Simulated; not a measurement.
# B on Rh(111), ontop start, 2x2 cell: photoemission fingerprints

What would XPS and UPS show for B on Rh(111), ontop start, 2x2 cell?

Main program and level: unnamed code; DFT, PBE, plane-wave PAW, scalar-relativistic; PAW set soft_1, in the first sound run; inputs show where later runs differ.

## Step 1: The structure

The cell holds 4 atoms: 4 Rh. Cell: a = 2.708 Å, b = 2.708 Å, c = 21.634 Å, α = 90.0°, β = 90.0°, γ = 60.0°. It derives from Rh. Vacuum lies along c.

## Step 2: The clean face

The clean face is the reference for what the added atoms change.

input.yaml reads:

```yaml
crystal:
  lattice:
    - [2.7082189719, 0.0, 0.0]
    - [1.354109486, 2.3453864287, 0.0]
    - [0.0, 0.0, 21.633754593]
  atoms:
    - { symbol: Rh, position: [0.0, 0.0, 0.65331954] }
    - { symbol: Rh, position: [0.666666667, 0.666666667, 0.551106513] }
    - { symbol: Rh, position: [0.333333333, 0.333333333, 0.448893487] }
    - { symbol: Rh, position: [0.0, 0.0, 0.34668046] }
kpoints:
  mp_grid: { grid: [18, 18, 1] }
scf:
  occupations: { method: fermi_dirac, width: 0.05 }
  n_extra_bands: 12
hamiltonian:
  xc: pbe
  pseudopotentials: { kind: paw, paw: { folder: soft_1 } }
output:
  forces: true
  write_potential: true
  volumetric_format: []
  dos:
    projected: true
    de: 0.05
    e_range: [-30, 12]
    method: { smearing: { sigma: 0.1, scheme: gaussian } }
efield:
  axis: 3
  dipole_correction: true
relax:
  f_tol: 0.03
  max_steps: 50
  constraints: [{ sites: [2, 3] }]
```

Launch:

```bash
> dft run input.yaml --threads 8 --pin off --max-ram 40960MiB --backend cuda --events-out ev --progress --plain --runs-dir out
```

Numbers of over 12 decimals in the logs are rounded to 6 here.

What it wrote:

```text
The last accepted step is kept in <dir> (removed where the run ends without a failure and the disk answers)
scf.n_extra_bands = 12 over 34 filled bands (N_el = 68.0): the run solves 46 bands
Engine: dft, aarch64-unknown-linux-gnu
Pseudopotentials: kind: paw
Pseudopotential: Rh, paw, valence charge 17, recommended cutoff 420 eV (normal), soft_1/Rh.paw
Functional definition: PBE
  parameter kappa = 0.804
  parameter beta = 0.066725
  exchange = pbe_x(kappa = kappa, mu = beta*pi^2/3)
  correlation = pbe_c(beta = beta)
[...]
Crystal: 4 atoms, lattice volume = 137.414 Å³
Basis set: ecut = 420 eV, 2719 PW (Γ), exchange–correlation on 40×40×300 points (8 copies of the dense FFT grid, shifted against one another)
Bands: 46, of which v1, the nominal top of the filled ones, is band 34 counted from 1 (33 counted from 0)
Symmetry: 6 space group operations
k-points: 37 of 324 (time reversal used)
Non-local potential: Rh, projectors of the file, l = 0: 3, l = 1: 2, l = 2: 2, l = 3: 1
PAW form: soft (Blöchl's): semilocal exchange-correlation on the pseudo side does not see the compensation charge
PAW one-centre angular grid: Rh, 590 points (default); XC on 64 Gauss nodes
Initial density: superposition of atomic densities (neutral atoms: chi_scale 0, normalization atom)
Initial wavefunctions: pseudopotential atomic-orbital guess
[...]
Functional: x = pbe(κ = 0.804, μ = 0.219515), c = pbe(β = 0.066725)
SCF iter   1: F=—  HF=-25611.892623 eV  |F-HF|=—  |Δ(HF+E_count)|=         —  Δρ=6.58e-2  dr2=6.13e0  ethr=3.10e-3  p=0.000 e·Å  D=1.47e-13 V/Å  ΔV_dip=-0.00 eV  dr2_dipole=9.30e-7  V_vac-E_F(+/−)=5.75/5.75 eV  ⟨swp⟩=8.2  Hψ=7797  notcnv=0  defer=38
efield: sawtooth ramp at fractional position 0.9500 (placed from the atoms, in the widest stretch of the axis that holds none; the zero of the levels goes with the place), width 0.1000; the density the first Hamiltonian is built on has a dipole p = 0.000 e·Å; the dipole correction subtracts the counter field D = 1.47e-13 V/Å, which shifts the + side's vacuum level by -0.00 eV against the − side's; the planar-averaged density in the ramp window peaks in size at 3.0e-5 e/Å³
preconditioner: auto → LDOS  [metal: Δε(μ)=0.006 eV  Ē_g=8.371 eV  σ=0.050 eV  W_gap=0.03  n_scr=16 (ndim 8)  ℏωp=19.0 eV  f_vac=0.530  D(μ)=6.37/eV (n_scr^D=60)  β→1.0]
SCF iter   2: F=—  HF=-25612.843667 eV  |F-HF|=—  |Δ(HF+E_count)|=   9.51e-1  Δρ=7.87e-2  dr2=9.66e0  ethr=3.10e-3  p=-0.000 e·Å  D=-1.90e-5 V/Å  ΔV_dip=0.00 eV  dr2_dipole=2.50e-7  V_vac-E_F(+/−)=5.30/5.30 eV  ⟨swp⟩=3.1  Hψ=4559  notcnv=0  defer=108
[...]
SCF iter   9: F=-25610.123454 eV  HF=-25610.123454 eV  |F-HF|=5.70e-8  |Δ(HF+E_count)|=   2.64e-6  Δρ=2.18e-5  dr2=4.57e-7  ethr=2.38e-8  p=0.000 e·Å  D=1.35e-7 V/Å  ΔV_dip=-0.00 eV  dr2_dipole=6.70e-12  V_vac-E_F(+/−)=5.17/5.17 eV  ⟨swp⟩=13.8  Hψ=15849  notcnv=0
SCF 1 converged in 9 iterations: F = -25610.123454 eV  dr2 = 4.57e-7
  greatest PAW one-centre occupation: 1.000 electrons in one spin orbital (limit 2), on the Rh atom at site 1 (counted from 0), in its partial waves of l = 0
relax step   1: F+E_penalty+E_count = -25610.12345424 eV  Δ(F+E_penalty+E_count) = +0.000e0 eV  max|allowed force component| = 2.529e-1 eV/Å  Δτ_max = 0.0000 Å  (9 SCF iters, dr2 threshold 2.25e-5 eV, accepted)
[...]
iter 1 solved again at ethr=2.45e-3 eV; its pass at ethr=3.10e-3 eV (dr2=1.66e0 eV) is discarded
SCF iter   1: F=—  HF=-25610.154913 eV  |F-HF|=—  |Δ(HF+E_count)|=         —  Δρ=1.33e-2  dr2=1.59e0  ethr=2.45e-3  p=0.000 e·Å  D=8.54e-7 V/Å  ΔV_dip=-0.00 eV  dr2_dipole=6.54e-1  V_vac-E_F(+/−)=5.15/5.15 eV  ⟨swp⟩=1.0  Hψ=6406  notcnv=0  defer=51
efield: sawtooth ramp at fractional position 0.9500 (handed on by an earlier solve), width 0.1000; the density the first Hamiltonian is built on has a dipole p = 0.000 e·Å; the dipole correction subtracts the counter field D = 8.54e-7 V/Å, which shifts the + side's vacuum level by -0.00 eV against the − side's; the planar-averaged density in the ramp window peaks in size at 3.4e-5 e/Å³
preconditioner: auto → LDOS  [metal: Δε(μ)=0.018 eV  Ē_g=8.266 eV  σ=0.050 eV  W_gap=0.09  n_scr=16 (ndim 8)  ℏωp=19.0 eV  f_vac=0.540  D(μ)=6.58/eV (n_scr^D=74)  β→1.0]
[...]
SCF 2 converged in 7 iterations: F = -25610.129368 eV  dr2 = 1.04e-6
[...]
relax step   2: F+E_penalty+E_count = -25610.12936807 eV  Δ(F+E_penalty+E_count) = -5.914e-3 eV  max|allowed force component| = 2.348e-1 eV/Å  Δτ_max = 0.1274 Å  (7 SCF iters, dr2 threshold 4.00e-6 eV, accepted)
[...]
SCF 3 converged in 6 iterations: F = -25610.135335 eV  dr2 = 1.58e-6
relax step   3: F+E_penalty+E_count = -25610.13533461 eV  Δ(F+E_penalty+E_count) = -5.967e-3 eV  max|allowed force component| = 1.188e-2 eV/Å  Δτ_max = 0.0500 Å  (6 SCF iters, dr2 threshold 3.45e-6 eV, accepted)
[...]
SCF 4 converged in 4 iterations: F = -25610.135336 eV  dr2 = 2.95e-8
relax step   4: F+E_penalty+E_count = -25610.13533611 eV  Δ(F+E_penalty+E_count) = -1.498e-6 eV  max|allowed force component| = 1.173e-2 eV/Å  Δτ_max = 0.0000 Å  (4 SCF iters, accepted)
[...]
SCF converged after 4 iterations
Free energy (F): -25610.135336 eV
Harris-Foulkes:  -25610.135336 eV  (|F-HF|=1.17e-8)
Internal energy: -25610.080367 eV  (E = F + TS)
E sigma→0 (E₀):  -25610.107851 eV
Entropy (-TS):   -0.054969 eV (-13.742 meV/atom)
Fermi energy:    5.899022 eV
Dipole field:    D = 0.000626 V/Å  (p = 0.000475 e·Å, saw-weighted, corrected)
Work function:   Φ+ = 5.1427 eV   Φ− = 5.1562 eV
Levels:          The Fermi level and band energies are counted from a zero that moves with the ramp; work functions are not
--- Per-component energies (eV) ---
  E_band       = -1443.497681
  E_kinetic    = 2143.727288
  E_local      = -92879.244346  (includes V_loc(G=0)·N_el)
  E_nonlocal   = 1195.198434
  E_hartree    = 45130.553909
  E_xc         = -803.740651
  E_vxc        = -1008.143247  (∫ρ·V_xc dr)
  E_paw        = -14413.661693  (= ΣΔE_a)
  E_vpaw       = -1156.132639  (= ΣTr[D̂ρ^β])
  E_aug_tail   = 0.000319  (compensation charges beyond the density's cutoff)
  E_efield     = 0.000000  (sawtooth field / dipole correction)
  E_vefield    = 0.001324  (∫n·V_field dr)
  E_ewald      = 34017.086372
  E_smearing   = -0.054969  (= −TS)
  E_closure    = 0.000000  (closes the sum)
  Σ components = -25610.135336   (vs F -25610.135336, Δ=0.00e0)
--- Forces (eV/Å), atoms counted from 1 ---
  atom   1  Rh     0.00000000    -0.00000000     0.01172515
  atom   2  Rh    -0.00000000     0.00000000    -0.00649934
  atom   3  Rh     0.00000000    -0.00000000    -0.21231914
  atom   4  Rh    -0.00000000     0.00000000     0.20714715
  max |Σ_I F_I| component: 5.38e-5 eV/Å
--- Band table (eV; the first three rows and the last of 37) ---
  k-point 0: bands = [... 30 lower, 4.0252, 4.8633, 4.8633, 5.1747, 5.1747, 5.8820, 5.8820, 6.0542, ... 8 higher]
  k-point 1: bands = [... 30 lower, 3.9204, 4.8019, 4.8029, 5.1970, 5.2512, 5.4379, 5.8574, 5.8800, ... 8 higher]
  k-point 2: bands = [... 30 lower, 3.8693, 4.6714, 4.7006, 4.8688, 5.1499, 5.2193, 5.8607, 5.8751, ... 8 higher]
  k-point 36: bands = [... 30 lower, 4.8566, 4.8863, 5.7049, 6.0580, 6.1191, 6.1247, 12.6749, 12.8717, ... 8 higher]
--- Relaxed structure (4 steps of the walk, 4 accepted, 0 SCFs on fresh bases) ---
  F+E_penalty+E_count = -25610.13533611 eV   max|allowed force component| = 1.173e-2 eV/Å
  atoms:
    - { symbol: Rh, position: [6.103106775436686e-19, -1.2206213550873377e-18, 0.649744] }
    - { symbol: Rh, position: [0.666667, 0.666667, 0.548935] }
    - { symbol: Rh, position: [0.333333, 0.333333, 0.448893] }
    - { symbol: Rh, position: [0.0, 0.0, 0.346680] }
```

The job ended after 3.5 s (1 × NVIDIA GB200 with 8 threads of Arm Neoverse V2, shared host; peak memory 1.2 GiB).

Step by step:

```
step  energy less that of the first step (eV)  largest force component (eV/Å)
   1                                   0.0000                          0.2529
   2                                  -0.0059                          0.2348
   3                                  -0.0119                          0.0119
   4                                  -0.0119                          0.0117
```

The run keeps the 6 symmetry operations that it works with, so distortions that break them were not tested.

The atoms that moved most (Å):

```csv
atom,dx,dy,dz,length
Rh1,0.000,0.000,-0.077,0.077
Rh2,0.000,0.000,-0.047,0.047
```

Numbers from this step:

| Quantity | Value |
| --- | --- |
| free energy | -25610.1353 eV |
| energy at zero smearing | -25610.1079 eV |
| smearing term TS | 0.05497 eV |
| Fermi energy | 5.899 eV |
| symmetry operations | 6 |
| zero of energy | Fermi level |
| share of occupied states in no projected shell | 0.0113 of the occupied states in the window |
| DOS at the Fermi level | 6.622 states/eV/cell |
| work function, upper face | 5.143 eV |
| work function, lower face | 5.157 eV |

This run's widths, added to any smearing of the DOS itself: Gaussian 0.2 eV, Lorentzian 0.2 eV plus 0.03 an eV of depth. Intensity against binding energy, zero at the Fermi level; values in % of the maximum within 13 eV:

| binding energy (eV) | 21.2 eV | 40.8 eV | 1486.7 eV | 8047.8 eV |
| --- | --- | --- | --- | --- |
| -1.0 | 2.53 | 2.54 | 2.53 | 2.61 |
| -0.5 | 5.31 | 5.35 | 5.32 | 5.45 |
| 0.0 | 36.8 | 37.1 | 36.9 | 37.6 |
| 0.5 | 81.6 | 82.7 | 81.6 | 82.8 |
| 1.0 | 72.2 | 72.7 | 72.2 | 73.0 |
| 1.5 | 81.4 | 81.9 | 81.5 | 83.2 |
| 2.0 | 78.3 | 79.7 | 78.5 | 82.1 |
| 2.5 | 95.4 | 96.1 | 95.3 | 96.0 |
| 3.0 | 84.0 | 83.5 | 84.1 | 84.5 |
| 3.5 | 59.2 | 58.4 | 59.5 | 60.9 |
| 4.0 | 64.8 | 64.1 | 65.2 | 67.4 |
| 4.5 | 60.5 | 59.8 | 61.4 | 68.0 |
| 5.0 | 60.8 | 59.1 | 62.4 | 74.2 |
| 5.5 | 41.6 | 39.8 | 43.3 | 56.9 |
| 6.0 | 13.5 | 12.9 | 14.5 | 23.3 |
| 6.5 | 4.33 | 4.20 | 4.94 | 10.4 |
| 7.0 | 2.33 | 2.28 | 2.78 | 6.87 |
| 7.5 | 1.53 | 1.50 | 1.72 | 3.46 |
| 8.0 | 1.10 | 1.08 | 1.16 | 1.70 |
| 8.5 | 0.847 | 0.832 | 0.880 | 1.17 |
| 9.0 | 0.675 | 0.664 | 0.698 | 0.885 |

The planar mean, electrostatic potential oscillates, so the rows of the table below give means over windows of 1 Å about each position, cut where the curve ends. Its maxima inside the range that stand out by 2 % of the span (Å: eV): 8.7: -0.484, 10.8: -1.07, 13.0: -0.673. Its minima: 7.5: -23.7, 9.7: -23.9, 11.8: -23.9, 14.0: -23.5.

From the Fermi level. The planar mean, electrostatic potential by z; means over each step:

```csv
z (Å),"planar mean, electrostatic potential (eV)"
0,5.15
1,5.16
2,5.16
3,5.16
4,5.15
5,5.05
6,3.60
7,-12.8
8,-13.1
9,-8.71
10,-17.8
11,-6.30
12,-19.8
13,-4.54
14,-19.8
15,-2.61
16,4.66
17,5.11
18,5.14
19,5.14
20,5.14
21,5.15
```

The spectra weight each projected shell by its atomic cross section (Dirac–Hartree–Slater) and angular factor, for unpolarised light with the analyser at 60° from the beam. Broadening, on top of any smearing of the DOS itself: a Gaussian of 0.2 eV and a Lorentzian of 0.2 eV plus 0.03 times the binding energy (full widths), Fermi edge at 300 K. Each atom is damped by exp[−depth/(λ cos θ)], θ = 0° from the normal, λ from the universal curve. Curves are cut 10 eV under the photon energy, above any shell that the free atom's threshold puts out of reach, or at the lower edge of the window: 9.1 eV at 21.2 eV, 9.1 eV at 40.8 eV, 9.1 eV at 1486.7 eV and 9.1 eV at 8047.8 eV. Dipole terms alone, which is rough above 3 keV; no background, satellites or final-state effects.

How the area divides among the shells (%):

```csv
shell,21.2 eV,40.8 eV,1486.7 eV,8047.8 eV
Rh 5s,0.1,0.1,1.6,14.6
Rh 4d,99.9,99.9,98.3,85.0
```

Cross sections used, in Mb an electron:

| shell | 21.2 eV | 40.8 eV | 1486.7 eV | 8047.8 eV |
| --- | --- | --- | --- | --- |
| Rh 5s | 0.015 | 0.024 | 2.5e-4 | 9.4e-6 |
| Rh 4d | 3.0 | 3.3 | 0.0015 | 5.4e-6 |

At the Fermi level the DOS is 6.62 states/eV a cell, and on the broadened curves Rh 4d holds 93 % of the total there.

## Step 3: Relaxing the atoms

System of this step: BRh16. The cell holds 17 atoms: 1 B and 16 Rh. Cell: a = 5.416 Å, b = 5.416 Å, c = 23.584 Å, α = 90.0°, β = 90.0°, γ = 60.0°. It derives from Rh. How the cell was made: adsorbate; added: B; site: ontop; coverage 0.25 monolayer; cell: 2x2; on one face. Regions: ad, 1 atom (1 B); L1, 4 atoms (4 Rh); L2, 4 atoms (4 Rh); L3, 4 atoms (4 Rh); rest, 4 atoms (4 Rh). Vacuum lies along c.

Levels and vacuum steps follow bond lengths, so the atoms are relaxed first. 8 atoms are held to stand for the bulk. A dipole correction cancels the field between unlike faces.

input.yaml reads:

```yaml
crystal:
  lattice:
    - [5.4164379439, 0.0, 0.0]
    - [2.7082189719, 4.6907728574, 0.0]
    - [0.0, 0.0, 23.583754593]
  atoms:
    - { symbol: B, position: [0.002836669, 0.0, 0.681984479] }
    - { symbol: Rh, position: [0.0, 0.0, 0.599300444] }
    - { symbol: Rh, position: [0.5, 0.0, 0.599300444] }
    - { symbol: Rh, position: [0.0, 0.5, 0.599300444] }
    - { symbol: Rh, position: [0.5, 0.5, 0.599300444] }
    - { symbol: Rh, position: [0.833333333, 0.333333333, 0.505538803] }
    - { symbol: Rh, position: [0.333333333, 0.333333333, 0.505538803] }
    - { symbol: Rh, position: [0.833333333, 0.833333333, 0.505538803] }
    - { symbol: Rh, position: [0.333333333, 0.833333333, 0.505538803] }
    - { symbol: Rh, position: [0.166666667, 0.166666667, 0.411777162] }
    - { symbol: Rh, position: [0.666666667, 0.166666667, 0.411777162] }
    - { symbol: Rh, position: [0.166666667, 0.666666667, 0.411777162] }
    - { symbol: Rh, position: [0.666666667, 0.666666667, 0.411777162] }
    - { symbol: Rh, position: [0.0, 0.0, 0.318015521] }
    - { symbol: Rh, position: [0.5, 0.0, 0.318015521] }
    - { symbol: Rh, position: [0.0, 0.5, 0.318015521] }
    - { symbol: Rh, position: [0.5, 0.5, 0.318015521] }
kpoints:
  mp_grid: { grid: [6, 6, 1] }
scf:
  occupations: { method: fermi_dirac, width: 0.05 }
  n_extra_bands: 14
hamiltonian:
  xc: pbe
  pseudopotentials: { kind: paw, paw: { folder: soft_1 } }
output:
  forces: true
  write_potential: true
  volumetric_format: []
efield:
  axis: 3
  dipole_correction: true
relax:
  f_tol: 0.03
  max_steps: 45
  constraints: [{ sites: [9, 10, 11, 12, 13, 14, 15, 16] }]
```

What it wrote:

```text
[...]
concurrent solve slots: 7 of 8 are kept, ahead of what memory takes: no pass of the eigensolver takes more rounds on 7
[...]
Crystal: 17 atoms, lattice volume = 599.199 Å³
Basis set: ecut = 420 eV, 11629 PW (Γ), exchange–correlation on 80×80×320 points (8 copies of the dense FFT grid, shifted against one another)
Bands: 152, of which v1, the nominal top of the filled ones, is band 138 counted from 1 (137 counted from 0)
Symmetry: 1 space group operations
[...]
k-points: 20 of 36 (time reversal used)
[...]
SCF iter   1: F=—  HF=-102601.628787 eV  |F-HF|=—  |Δ(HF+E_count)|=         —  Δρ=6.55e-2  dr2=2.96e1  ethr=3.10e-3  p=0.000 e·Å  D=1.38e-5 V/Å  ΔV_dip=-0.00 eV  dr2_dipole=2.87e0  V_vac-E_F(+/−)=5.81/5.81 eV  ⟨swp⟩=7.3  Hψ=12331  notcnv=0
[...]
SCF iter   2: F=—  HF=-102605.713040 eV  |F-HF|=—  |Δ(HF+E_count)|=    4.08e0  Δρ=7.86e-2  dr2=3.98e1  ethr=3.10e-3  p=-0.050 e·Å  D=-1.52e-2 V/Å  ΔV_dip=0.36 eV  dr2_dipole=9.83e-2  V_vac-E_F(+/−)=5.62/5.26 eV  ⟨swp⟩=3.5  Hψ=8447  notcnv=0
[...]
SCF iter   9: F=-102594.296571 eV  HF=-102594.296581 eV  |F-HF|=9.87e-6  |Δ(HF+E_count)|=   1.99e-5  Δρ=3.65e-5  dr2=1.59e-5  ethr=8.18e-9  p=-0.057 e·Å  D=-1.72e-2 V/Å  ΔV_dip=0.40 eV  dr2_dipole=6.97e-7  V_vac-E_F(+/−)=5.56/5.15 eV  ⟨swp⟩=11.8  Hψ=34932  notcnv=0
SCF 1 converged in 9 iterations: F = -102594.296571 eV  dr2 = 1.59e-5
[...]
relax step   1: F+E_penalty+E_count = -102594.29657108 eV  Δ(F+E_penalty+E_count) = +0.000e0 eV  max|allowed force component| = 2.292e0 eV/Å  Δτ_max = 0.0000 Å  (9 SCF iters, dr2 threshold 2.25e-5 eV, accepted)
[...]
SCF 2 converged in 6 iterations: F = -102594.467662 eV  dr2 = 5.43e-5
[...]
relax step   3: F+E_penalty+E_count = -102594.53243634 eV  Δ(F+E_penalty+E_count) = -6.477e-2 eV  max|allowed force component| = 4.980e-1 eV/Å  Δτ_max = 0.0875 Å  (6 SCF iters, dr2 threshold 1.00e-4 eV, accepted)
[...]
SCF 5 converged in 6 iterations: F = -102594.659199 eV  dr2 = 3.81e-6
[...]
relax step   6: F+E_penalty+E_count = -102594.82775288 eV  Δ(F+E_penalty+E_count) = -1.686e-1 eV  max|allowed force component| = 7.631e-1 eV/Å  Δτ_max = 0.1975 Å  (5 SCF iters, dr2 threshold 5.13e-5 eV, accepted)
[...]
relax step   9: F+E_penalty+E_count = -102595.89462597 eV  Δ(F+E_penalty+E_count) = -3.954e-1 eV  max|allowed force component| = 8.126e-1 eV/Å  Δτ_max = 0.1945 Å  (6 SCF iters, dr2 threshold 1.00e-4 eV, accepted)
[...]
relax step  12: F+E_penalty+E_count = -102596.34234503 eV  Δ(F+E_penalty+E_count) = -1.682e-1 eV  max|allowed force component| = 7.981e-1 eV/Å  Δτ_max = 0.1944 Å  (6 SCF iters, dr2 threshold 1.00e-4 eV, accepted)
[...]
SCF 14 converged in 6 iterations: F = -102596.543842 eV  dr2 = 2.31e-5
[...]
relax step  15: F+E_penalty+E_count = -102596.54385924 eV  Δ(F+E_penalty+E_count) = -1.704e-5 eV  max|allowed force component| = 2.225e-2 eV/Å  Δτ_max = 0.0000 Å  (5 SCF iters, accepted)
[...]
--- Relaxed structure (15 steps of the walk, 15 accepted, 0 SCFs on fresh bases) ---
  F+E_penalty+E_count = -102596.54385924 eV   max|allowed force component| = 2.225e-2 eV/Å
  atoms:
    - { symbol: B, position: [0.332200, -0.163521, 0.646237] }
    - { symbol: Rh, position: [-0.014552, 0.00875822, 0.599185] }
    - { symbol: Rh, position: [0.506140, 0.00868436, 0.598939] }
    - { symbol: Rh, position: [-0.000312423, 0.501641, 0.595721] }
    - { symbol: Rh, position: [0.505666, 0.489119, 0.599073] }
    - { symbol: Rh, position: [0.834599, 0.335799, 0.504040] }
    - { symbol: Rh, position: [0.329746, 0.335786, 0.503973] }
    - { symbol: Rh, position: [0.834642, 0.830764, 0.503927] }
    - { symbol: Rh, position: [0.332772, 0.834465, 0.504384] }
    - { symbol: Rh, position: [0.166666667, 0.166667, 0.411777162] }
    - { symbol: Rh, position: [0.666666667, 0.166667, 0.411777162] }
    - { symbol: Rh, position: [0.166666667, 0.666666667, 0.411777162] }
    - { symbol: Rh, position: [0.666666667, 0.666666667, 0.411777162] }
    - { symbol: Rh, position: [0.0, 0.0, 0.318015521] }
    - { symbol: Rh, position: [0.5, 0.0, 0.318015521] }
    - { symbol: Rh, position: [2.7755575615628914e-17, 0.5, 0.318015521] }
    - { symbol: Rh, position: [0.5, 0.5, 0.318015521] }
```

Run time: 16 s. Hardware: 1 × NVIDIA GB200 with 8 threads; peak memory 1.5 GiB.

Step by step:

```
step  energy less that of the first step (eV)  largest force component (eV/Å)
   1                                   0.0000                          2.2923
   2                                  -0.1711                          1.4986
   3                                  -0.2359                          0.4980
   4                                  -0.2777                          0.2474
   5                                  -0.3626                          0.4557
   6                                  -0.5312                          0.7631
   7                                  -0.8126                          1.1267
   8                                  -1.2027                          1.3468
   9                                  -1.5981                          0.8126
  10                                  -1.7438                          0.7759
  11                                  -1.8776                          0.6017
  12                                  -2.0458                          0.7981
  13                                  -2.1910                          0.5491
  14                                  -2.2473                          0.0215
  15                                  -2.2473                          0.0222
```

The atoms that moved most (Å):

```csv
atom,dx,dy,dz,length
B1,1.341,-0.767,-0.843,1.760
Rh4,0.003,0.008,-0.084,0.085
Rh3,0.057,0.041,-0.009,0.070
Rh2,-0.055,0.041,-0.003,0.069
Rh5,0.001,-0.051,-0.005,0.051
Rh7,-0.013,0.012,-0.037,0.041
Rh8,0.000,-0.012,-0.038,0.040
Rh6,0.014,0.012,-0.035,0.040
```

Numbers from this step:

```yaml
free_energy: -102596.5439 eV
energy_at_zero_smearing: -102596.4327 eV
smearing_term_ts: 0.2223 eV
fermi_energy: 5.053 eV
symmetry_operations: 1
work_function_upper_face: 5.424 eV
work_function_lower_face: 5.145 eV
```

The relaxation ends 132 meV an atom lower, with a largest force component of 0.022 eV/Å on the free atoms. For the work function, upper face, step 2 gave 5.14 eV; this run, with 17 atoms, gives 5.42 eV (+5 %).

(Part 1 of 3 ends here.)

[Logs are printed without paths, hosts, clocks, repeated set-up lines and the standing remarks that a program may print on its own settings, such as how far it seeks lower states.]

[Hosts, paths, dates, database ids (printed as entryN), source tags and the programs' standing remarks are cut or masked in the printed files.]

[Maps of the electrostatic potential energy from the program leave out the sawtooth potential of an applied field or a dipole correction, so their vacuum need not be flat; work functions include it.]
